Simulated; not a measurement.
# I(V) of Li(100) / 5.25 Å vacuum / Li(100), part 2 of 2

How far does the current of Li(100) / 5.25 Å vacuum / Li(100) stay linear?

unnamed code; plane-wave DFT, PBE, PAW files; density and current solved under bias between two reservoirs (Landauer), atoms on ideal sites.

So far. Step 2 (Current against voltage): The biased cycles converged, and the potential of a lead differs from one period to the next by at most 44 meV, within some hundredths of an eV as wanted.

### 4. The same junction, with changed settings: output.current_voltage.bias = [0.1, 0.8, -1.5]

The run is repeated with changed settings as a check of sensitivity.

h

This step: plane-wave DFT, PBE, PAW files; density and current solved under bias between two reservoirs (Landauer), atoms on ideal sites; changed: output.current_voltage.bias = [0.1, 0.8, -1.5].

Contents of input.yaml:

```yaml
crystal:
  lattice:
    - [3.51, 0.0, 0.0]
    - [0.0, 3.51, 0.0]
    - [0.0, 0.0, 64.88]
  atoms:
    - { symbol: Li, position: [0.0, 0.0, 0.107891492] }
    - { symbol: Li, position: [0.5, 0.5, 0.1349414303] }
    - { symbol: Li, position: [0.0, 0.0, 0.1619913687] }
    - { symbol: Li, position: [0.5, 0.5, 0.189041307] }
    - { symbol: Li, position: [0.0, 0.0, 0.2160912454] }
    - { symbol: Li, position: [0.5, 0.5, 0.2431411837] }
    - { symbol: Li, position: [0.0, 0.0, 0.2701911221] }
    - { symbol: Li, position: [0.5, 0.5, 0.2972410604] }
    - { symbol: Li, position: [0.0, 0.0, 0.3242909988] }
    - { symbol: Li, position: [0.5, 0.5, 0.3513409371] }
    - { symbol: Li, position: [0.0, 0.0, 0.3783908755] }
    - { symbol: Li, position: [0.5, 0.5, 0.4054408138] }
    - { symbol: Li, position: [0.0, 0.0, 0.4324907522] }
    - { symbol: Li, position: [0.5, 0.5, 0.4595406905] }
    - { symbol: Li, position: [0.5, 0.5, 0.5404593095] }
    - { symbol: Li, position: [0.0, 0.0, 0.5675092478] }
    - { symbol: Li, position: [0.5, 0.5, 0.5945591862] }
    - { symbol: Li, position: [0.0, 0.0, 0.6216091245] }
    - { symbol: Li, position: [0.5, 0.5, 0.6486590629] }
    - { symbol: Li, position: [0.0, 0.0, 0.6757090012] }
    - { symbol: Li, position: [0.5, 0.5, 0.7027589396] }
    - { symbol: Li, position: [0.0, 0.0, 0.7298088779] }
    - { symbol: Li, position: [0.5, 0.5, 0.7568588163] }
    - { symbol: Li, position: [0.0, 0.0, 0.7839087546] }
    - { symbol: Li, position: [0.5, 0.5, 0.810958693] }
    - { symbol: Li, position: [0.0, 0.0, 0.8380086313] }
    - { symbol: Li, position: [0.5, 0.5, 0.8650585697] }
    - { symbol: Li, position: [0.0, 0.0, 0.892108508] }
kpoints:
  mp_grid: { grid: [6, 6, 1] }
hamiltonian:
  xc: pbe
scf:
  occupations: { method: fermi_dirac, width: 0.1 }
  max_iter: 80
output:
  current_voltage:
    leads: [[6, 8], [20, 22]]
    bias: [0.1, 0.8, -1.5]
    kmesh: [12, 12]
    de: 0.036
    electrode_ends: [13, 14]
  write_potential: true
  write_density: true
  volumetric_format: npy
```

On the command line:

```console
dft run input.yaml --threads 8 --pin off --max-ram 14336MiB --backend cpu --events-out ev --progress --plain --runs-dir out
```

Numbers of over 12 decimals in the logs are rounded to 6 here.

What it wrote:

```text
[...]
Crystal: 28 atoms, lattice volume = 799.328 Å³
Basis set: ecut = 420 eV, 15573 PW (Γ)
Bands: 70, of which v1, the nominal top of the filled ones, is band 42 counted from 1 (41 counted from 0)
Symmetry: 16 space group operations
[...]
k-points: 10 of 36
[...]
SCF iter   1: F=—  HF=-5730.086431 eV  |F-HF|=—  |Δ(HF+E_count)|=         —  Δρ=6.91e-4  dr2=1.21e-1  ethr=1.77e-3  ⟨swp⟩=13.7  Hψ=4874  notcnv=0  defer=44
[...]
SCF iter   7: F=-5730.089024 eV  HF=-5730.089024 eV  |F-HF|=2.07e-9  |Δ(HF+E_count)|=   5.29e-8  Δρ=5.23e-7  dr2=4.56e-9  ethr=1.19e-10  ⟨swp⟩=22.3  Hψ=3183  notcnv=0
SCF 1 converged in 7 iterations: F = -5730.089024 eV  dr2 = 4.56e-9
[...]
bias +0 V, iteration  1: dr2 1.10e-3 eV, mean Fermi level -0.0644 eV
bias +0 V, iteration  2: dr2 1.40e-5 eV, mean Fermi level -0.0631 eV
bias +0 V, iteration  3: dr2 1.53e-6 eV, mean Fermi level -0.0628 eV
bias +0 V, iteration  4: dr2 9.53e-8 eV, mean Fermi level -0.0627 eV
bias +0.1 V, iteration  1: dr2 5.90e0 eV, mean Fermi level -0.0626 eV
bias +0.1 V, iteration  2: dr2 4.00e-4 eV, mean Fermi level -0.0630 eV
bias +0.1 V, iteration  3: dr2 5.56e-5 eV, mean Fermi level -0.0627 eV
bias +0.1 V, iteration  4: dr2 4.29e-7 eV, mean Fermi level -0.0627 eV
bias +0.1 V, iteration  5: dr2 3.67e-8 eV, mean Fermi level -0.0627 eV
bias +0.8 V, iteration  1: dr2 1.99e2 eV, mean Fermi level -0.0650 eV
bias +0.8 V, iteration  2: dr2 2.72e-1 eV, mean Fermi level -0.0764 eV
bias +0.8 V, iteration  3: dr2 5.25e-3 eV, mean Fermi level -0.0630 eV
bias +0.8 V, iteration  4: dr2 8.10e-4 eV, mean Fermi level -0.0647 eV
bias +0.8 V, iteration  5: dr2 4.67e-5 eV, mean Fermi level -0.0640 eV
bias +0.8 V, iteration  6: dr2 2.18e-6 eV, mean Fermi level -0.0640 eV
bias +0.8 V, iteration  7: dr2 2.81e-7 eV, mean Fermi level -0.0640 eV
bias +0.8 V, iteration  8: dr2 2.69e-8 eV, mean Fermi level -0.0639 eV
bias -1.5 V, iteration  1: dr2 1.35e-1 eV, mean Fermi level -0.0674 eV
bias -1.5 V, iteration  2: dr2 8.15e-4 eV, mean Fermi level -0.0687 eV
bias -1.5 V, iteration  3: dr2 4.64e-4 eV, mean Fermi level -0.0691 eV
bias -1.5 V, iteration  4: dr2 1.67e-5 eV, mean Fermi level -0.0694 eV
bias -1.5 V, iteration  5: dr2 6.78e-7 eV, mean Fermi level -0.0695 eV
bias -1.5 V, iteration  6: dr2 7.98e-8 eV, mean Fermi level -0.0696 eV
transmission: 86 of 840 steps passed
transmission: 176 of 840 steps passed
[...]
transmission: 840 of 840 steps passed
[...]
SCF converged after 7 iterations
Free energy (F): -5730.089024 eV
[...]
Internal energy: -5729.628843 eV  (E = F + TS)
E sigma→0 (E₀):  -5729.858933 eV
Entropy (-TS):   -0.460181 eV (-16.435 meV/atom)
Fermi energy:    -0.063314 eV
[...]
--- Band table (eV; the first three rows and the last of 10) ---
  k-point 0: bands = [... 38 lower, -2.0848, -2.0465, -1.5745, -1.5064, -1.0274, -0.9082, -0.4492, -0.2603, ... 24 higher]
  k-point 1: bands = [... 38 lower, -1.8301, -1.7945, -1.3214, -1.2584, -0.7760, -0.6661, -0.2017, -0.0268, ... 24 higher]
  k-point 2: bands = [... 38 lower, -1.0863, -1.0585, -0.6052, -0.5588, -0.1080, -0.0331, 0.3674, 0.4710, ... 24 higher]
  k-point 9: bands = [... 38 lower, 0.6839, 0.6839, 1.0429, 1.0429, 1.0486, 1.0486, 1.5043, 1.5043, ... 24 higher]
--- Current–voltage curve ---
[...]
electrodes : end at 29.81 and 35.07 Å
  density    : 126 bands, filled at a thermal energy of 1.000e-1 eV; current at 300 K
[...]
-1.5    -2.0786e-5          -2.1382e-5           -2.0778e-5      2.2688e-10     -1.347          -3.18e-2           44.1   6
  At 0 V the conductance is 1.5093e-5 S, 1.2251e14 S/m².
```

The job ended after 5.2 min (8 threads of Arm Neoverse V1, shared host; peak memory 4.8 GiB).

This step gave:

- current at 0.1 V: 1.51e-6 A
- voltage drop at 0.1 V: 0.09035 V
- current at 0.8 V: 1.20e-5 A
- voltage drop at 0.8 V: 0.7238 V
- current at -1.5 V: -2.08e-5 A
- voltage drop at -1.5 V: -1.347 V
- I/V at the lowest positive bias, per cell: 0.1944 G₀

Cell area 12.320 Å². Current through one cell, I against bias:

```csv
bias (V),"current through one cell, I (μA)"
-1.500,-20.8
0.000,0
0.100,1.51
0.800,12.0
```

Curves for up to five of the biases; the window between the two Fermi levels is ±V/2. Transmission per spin, zone mean against energy, zero at the mean Fermi level; read off at these points:

```csv
energy (eV),0 V,0.1 V,0.8 V,-1.5 V
-1.044,-,-,-,0.0418
-0.972,-,-,-,0.0457
-0.864,-,-,-,0.0565
-0.792,-,-,-,0.0635
-0.720,-,-,-,0.0711
-0.612,-,-,0.0826,0.0815
-0.540,-,-,0.0959,0.0919
-0.468,-,-,0.108,0.101
-0.360,-,-,0.123,0.115
-0.288,0.142,0.136,0.132,0.117
-0.216,0.146,0.150,0.149,0.144
-0.108,0.174,0.169,0.175,0.138
-0.036,0.186,0.184,0.186,0.173
0.000,0.192,0.194,0.193,0.178
0.036,0.204,0.207,0.197,0.184
0.108,0.223,0.220,0.222,0.193
0.216,0.247,0.256,0.245,0.224
0.288,0.285,0.278,0.245,0.238
0.360,-,-,0.259,0.254
0.468,-,-,0.310,0.277
0.540,-,-,0.301,0.254
0.612,-,-,0.320,0.262
0.720,-,-,-,0.275
0.792,-,-,-,0.262
0.864,-,-,-,0.270
0.972,-,-,-,0.284
1.044,-,-,-,0.294
```

The open channels of the leads at 0 V, zone mean by energy, zero at the Fermi level:

```csv
energy (eV),channels left,channels right
-0.288,1.03,1.03
-0.252,1.03,1.03
-0.216,1.03,1.03
-0.180,1.12,1.12
-0.144,1.12,1.12
-0.108,1.17,1.17
-0.072,1.17,1.17
-0.036,1.17,1.17
0.000,1.23,1.23
0.036,1.23,1.23
0.072,1.17,1.17
0.108,1.23,1.23
0.144,1.26,1.26
0.180,1.28,1.28
0.216,1.23,1.23
0.252,1.34,1.34
0.288,1.34,1.34
```

Hartree potential energy less that at 0 V, planar mean against z:

```csv
z (Å),0.1 V (eV),0.8 V (eV),-1.5 V (eV)
0.0,-4.9e-4,0.00148,0.00585
2.5,0.0239,0.198,-0.363
5.0,0.0461,0.373,-0.698
7.5,0.0500,0.398,-0.756
10.0,0.0494,0.394,-0.751
12.5,0.0486,0.388,-0.738
15.0,0.0467,0.372,-0.726
17.5,0.0460,0.367,-0.704
20.0,0.0453,0.361,-0.661
22.5,0.0450,0.360,-0.683
25.0,0.0460,0.367,-0.701
27.5,0.0455,0.362,-0.623
30.0,0.0473,0.381,-0.694
32.5,-0.00222,-0.0141,0.0260
35.0,-0.0464,-0.374,0.717
37.5,-0.0454,-0.361,0.674
40.0,-0.0463,-0.372,0.685
42.5,-0.0448,-0.362,0.670
45.0,-0.0449,-0.359,0.678
47.5,-0.0460,-0.370,0.687
50.0,-0.0468,-0.381,0.697
52.5,-0.0485,-0.391,0.728
55.0,-0.0492,-0.398,0.738
57.5,-0.0499,-0.403,0.744
60.0,-0.0457,-0.363,0.691
62.5,-0.0236,-0.184,0.358
```

The currents are -2.08e-5 A at -1.5 V, 1.51e-6 A at 0.1 V and 1.20e-5 A at 0.8 V.

### 5. Summary of results

* conductance at 0 V: 1.2e14 S/m²
* current density at 0.3 V: 3.69e13 A/m²
* current density at 0.6 V: 7.41e13 A/m²
* current density at 1 V: 1.20e14 A/m²
* current density at 1.5 V: 1.69e14 A/m²
* current density at 2 V: 2.02e14 A/m²
* current density at 2.5 V: 2.02e14 A/m²
* current density at 3 V: 1.80e14 A/m²
* voltage drop at 3 V: 2.83 V

In words: The junction passes 1.8e14 A/m² at 3 V and has a conductance of 1.2e14 S/m² at 0 V. With 0.19 G0 per surface cell the junction lies between tunnelling and contact. 94.5 % of the bias falls between the cuts in the two leads at 3 V, the rest at the reservoirs. I/V changes by a factor of 0.49 from 0.3 to 3 V: the curve is sublinear. It stays within a tenth of its first value up to 1.5 V. The current falls between 2.5 and 3 V, a negative differential conductance; with so few voltages its onset is rough. At such a bias the atoms are still frozen at their places and the functional is that of the ground state; both are approximations. On every other k-point the current differs by up to 6.2 % (at 3 V), a sign, though no proof, that the mesh serves.

[Logs are printed without paths, hosts, clocks, repeated set-up lines and the standing remarks that a program may print on its own settings, such as how far it seeks lower states.]

[Hosts, paths, dates, database ids (printed as entryN), source tags and the programs' standing remarks are cut or masked in the printed files.]
